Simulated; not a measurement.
# What ZrPbO3 (model cell, started as cubic perovskite with Zr in the octahedra) distorts into, part 2 of 2

Aim: this structure of ZrPbO3 (model cell, started as cubic perovskite with Zr in the octahedra) is to be tested for unstable modes, and one is followed downhill.

DFT LDA, scalar-relativistic, plane waves, PAW; PAW set soft_1.

So far. Step 5 (Energy along the mode, all amplitudes (two of the runs …): The lowest of the steps tried is at 0.45 Å, 38.4 meV/atom below the parent; the bottom of the well need not coincide with a step. Step 7 (The new phase in its own primitive cell): The largest force component left is 0.092 meV/Å and the pressure is -0.006 GPa, within the tolerances set. The cell now holds 13.59 Å³/atom. The relaxed cell has a = 5.720, c = 8.303 Å (conventional setting).

### 8. Modes of the new phase, k-mesh 8×8×8

A relaxed structure may still be a saddle point, so its zone-centre modes are computed. The response to a homogeneous field gives the Born charges and the dielectric tensor.

The input, input.yaml:

```yaml
crystal:
  lattice:
    - [-2.8601501843, 2.8601501843, 4.1517477486]
    - [2.8601501843, -2.8601501843, 4.1517477486]
    - [2.8601501843, 2.8601501843, -4.1517477486]
  atoms:
    - { symbol: Pb, position: [0.75, 0.25, 0.5] }
    - { symbol: Pb, position: [0.25, 0.75, 0.5] }
    - { symbol: Zr, position: [0.0, 0.0, 0.0] }
    - { symbol: Zr, position: [0.5, 0.5, 0.0] }
    - { symbol: O, position: [0.6919149184, 0.1919149184, 0.8838298368] }
    - { symbol: O, position: [0.3080850816, 0.8080850816, 0.1161701633] }
    - { symbol: O, position: [0.75, 0.75, 0.0] }
    - { symbol: O, position: [0.25, 0.25, 0.0] }
    - { symbol: O, position: [0.1919149184, 0.3080850816, 0.5] }
    - { symbol: O, position: [0.8080850816, 0.6919149184, 0.5] }
kpoints:
  mp_grid: { grid: [8, 8, 8] }
hamiltonian:
  xc: lda
  pseudopotentials: { kind: paw, paw: { folder: soft_1 }, xc_functional: pbe }
scf:
  occupations: { method: fixed }
output:
  eigenvalues: true
phonons:
  method: dfpt
  dielectric: true
  rigid_motions: translations
```

Command:

```console
> dft run input.yaml --threads 4 --pin off --max-ram 16384MiB --backend cpu --events-out ev --progress --plain --runs-dir out
```

The job ended after 15 min (4 threads of Arm Neoverse V1, shared host; peak memory 6.9 GiB).

This step gave:

* sum-rule residual before enforcement: 9.96e-5 eV/Å²
* miss of the charge sum rule: 0.01641 e
* estimated error of the dielectric tensor: 0.02694
* estimated error of the Born charges: 0.02649 e
* point group: 4/mmm
* highest optical mode at the zone centre (no LO-TO term): 798.8 cm⁻¹
* lowest optical zone-centre mode: -100.6 cm⁻¹
* mean high-frequency dielectric constant: 6.727
* largest Born charge (third of the trace): 5.947 e
* top of the zone-centre spectrum with the field: 798.8 cm⁻¹

Without the LO-TO term. Patterns of degenerate modes are one choice out of their space. Modes at Γ, with each element's share of the kinetic energy (negative means imaginary):

```
mode  frequency (cm⁻¹)  symmetry  Pb %  Zr %  O %
   1            -100.6        Eg    17     0   83
   2            -100.6        Eg    17     0   83
   3             -89.9       A2u    28     5   67
   4             -62.1        Eu    27     7   65
   5             -62.1        Eu    27     7   65
   6               0.0  acoustic    60    26   14
   7               0.0  acoustic    60    26   14
   8               0.0  acoustic    60    26   14
   9              58.4       B2g    99     0    1
  10              76.2        Eg    81     0   19
  11              76.2        Eg    81     0   19
  12             161.0        Eu    12    53   34
  13             161.0        Eu    12    53   34
  14             166.6       A2u    12    65   23
  15             203.3        Eu     0    19   80
  16             203.3        Eu     0    19   80
  17             236.5       B1u     0     0  100
  18             265.5       A1g     0     0  100
  19             292.5       A1u     0   100    0
  20             298.4        Eu     0    90    9
  21             298.4        Eu     0    90    9
  22             303.7        Eg     1     0   99
  23             303.7        Eg     1     0   99
  24             343.5       B2g     1     0   99
  25             499.2        Eu     0     4   96
  26             499.2        Eu     0     4   96
  27             527.1       A2u     0     4   96
  28             566.1       B1g     0     0  100
  29             569.9       A2g     0     0  100
  30             798.8       A2g     0     0  100
```

Displacements in mode 2 (-100.6 cm⁻¹), the largest set to 1:
```
Pb1  0.12 -0.16  0.00
Pb2 -0.12  0.16  0.00
Zr3  0.00  0.00  0.00
Zr4  0.00  0.00  0.00
O5   0.00  0.00  0.12
O6   0.00  0.00 -0.12
O7  -0.77 -1.00  0.00
O8   0.77  1.00  0.00
O9   0.00  0.00 -0.95
O10  0.00  0.00  0.95
```

Displacements in mode 12 (161.0 cm⁻¹), the largest set to 1:
```
Pb1  0.01 -0.17  0.00
Pb2  0.01 -0.17  0.00
Zr3  0.10  0.52  0.00
Zr4 -0.15  0.51  0.00
O5   0.05  0.13  0.00
O6   0.05  0.13  0.00
O7   0.05 -1.00  0.00
O8   0.05 -1.00  0.00
O9  -0.06  0.14  0.00
O10 -0.06  0.14  0.00
```

Optical modes at the zone centre, without and with the macroscopic field of the longitudinal modes; each column is sorted by frequency, so a row need not hold one and the same mode. Modes with and without the field, by row:

```
rank among optical modes  no field (cm⁻¹)  q along (1, 0, 0) (cm⁻¹)  q along (0, 0, 1) (cm⁻¹)
                       1           -100.6                    -100.6                    -100.6
                       2           -100.6                    -100.6                    -100.6
                       3            -89.9                     -89.9                     -62.1
                       4            -62.1                     -62.1                     -62.1
                       5            -62.1                      58.4                      58.4
                       6             58.4                      76.2                      76.2
                       7             76.2                      76.2                      76.2
                       8             76.2                     102.4                     109.7
                       9              161                       161                       161
                      10              161                     166.6                       161
                      11            166.6                     183.5                     203.3
                      12            203.3                     203.3                     203.3
                      13            203.3                     236.5                     236.5
                      14            236.5                     265.5                     265.5
                      15            265.5                     276.8                     292.5
                      16            292.5                     292.5                     298.4
                      17            298.4                     298.4                     298.4
                      18            298.4                     303.7                     303.7
                      19            303.7                     303.7                     303.7
                      20            303.7                     343.5                     343.5
                      21            343.5                     361.2                       359
                      22            499.2                     499.2                     499.2
                      23            499.2                     527.1                     499.2
                      24            527.1                     566.1                     566.1
                      25            566.1                     569.9                     569.9
                      26            569.9                       646                     680.1
                      27            798.8                     798.8                     798.8
```

Born charge (rows field, columns displacement) (e), principal values of the symmetric part by kind of site:

```
atom  atoms with these values    low  middle   high   mean
 Pb1                        2   3.40    3.40   4.39   3.73
 Zr3                        2   5.93    5.93   5.97   5.95
  O5                        4  -4.55   -2.76  -2.32  -3.21
  O7                        2  -4.85   -2.47  -2.47  -3.26
```

In full for O7:

```
-2.47  0.00  0.00
 0.00 -2.47  0.00
 0.00  0.00 -4.85
```

High-frequency dielectric tensor:

```
6.65 0.00 0.00
0.00 6.65 0.00
0.00 0.00 6.88
```

Transverse modes; imaginary modes are left out. Infrared lines, with heights relative to the strongest:

```
position (cm⁻¹)  label  relative intensity
             58    B2g                 0.0
             76     Eg                 0.0
            161     Eu                  41
            167    A2u                  42
            203     Eu                  43
            236    B1u                 0.0
            266    A1g                 0.0
            292    A1u                 0.0
            298     Eu                  17
            304     Eg                 0.0
            344    B2g                 0.0
            499     Eu                 100
            527    A2u                  56
            566    B1g                 0.0
            570    A2g                 0.0
            799    A2g                 0.0
```

Before it was imposed, the acoustic sum rule was missed by 1.0e-4 eV/Å² and the charge sum rule by 0.016 e. Small misses are needed for a sound result but don't prove that mesh and cutoff are converged. The lowest optical mode is imaginary, 100.6i cm⁻¹, so the energy falls along it.

### 9. Outcome

```json
{
 "unstable mode of the parent": "q = (-0.5, -0.5, -0.5), 193i cm⁻¹",
 "depth at the lowest point sampled": "38.4 meV/atom",
 "largest atomic shift at that point": "0.45 Å",
 "space group reached (within 0.01 Å)": "I4/mcm",
 "energy gained over the parent (first relaxation, on the mesh of the frozen mode)": "44.5 meV/atom",
 "volume per atom, phase reached": "13.6 Å³",
 "gap on the k-mesh, phase reached": "2.01 eV",
 "lowest optical zone-centre mode, phase reached": "-101 cm⁻¹",
 "highest optical mode at the zone centre (no LO-TO term), phase reached": "799 cm⁻¹"
}
```

**Reading.** Along this mode the structure falls into I4/mcm, 44.5 meV/atom below the parent. At the parent's cell the well is 38.40 meV/atom deep on the steps tried, with its lowest point at a shift of 0.45 Å. Relaxing atoms and cell changes the gain by +6.10 meV/atom against the lowest step (energies at zero smearing). The new phase still has an imaginary mode at the zone centre of its cell, so it is a saddle point on the way to a lower structure. Of the 4 patterns followed to their end from this parent, this one ends 9.81 meV/atom above the lowest, Imma. Each path keeps the symmetry of its pattern, so a lower phase may lie along a pattern not tried. Spin-orbit coupling is left out, which can matter for the heavy elements here. The PAW files were made for PBE and serve the other functionals too. The starting cell was built on a prototype and not taken from a measurement, so the phase need not exist.

[Logs are printed without paths, hosts, clocks, repeated set-up lines and the standing remarks that a program may print on its own settings, such as how far it seeks lower states.]

[Hosts, paths, dates, database ids (printed as entryN), source tags and the programs' standing remarks are cut or masked in the printed files.]
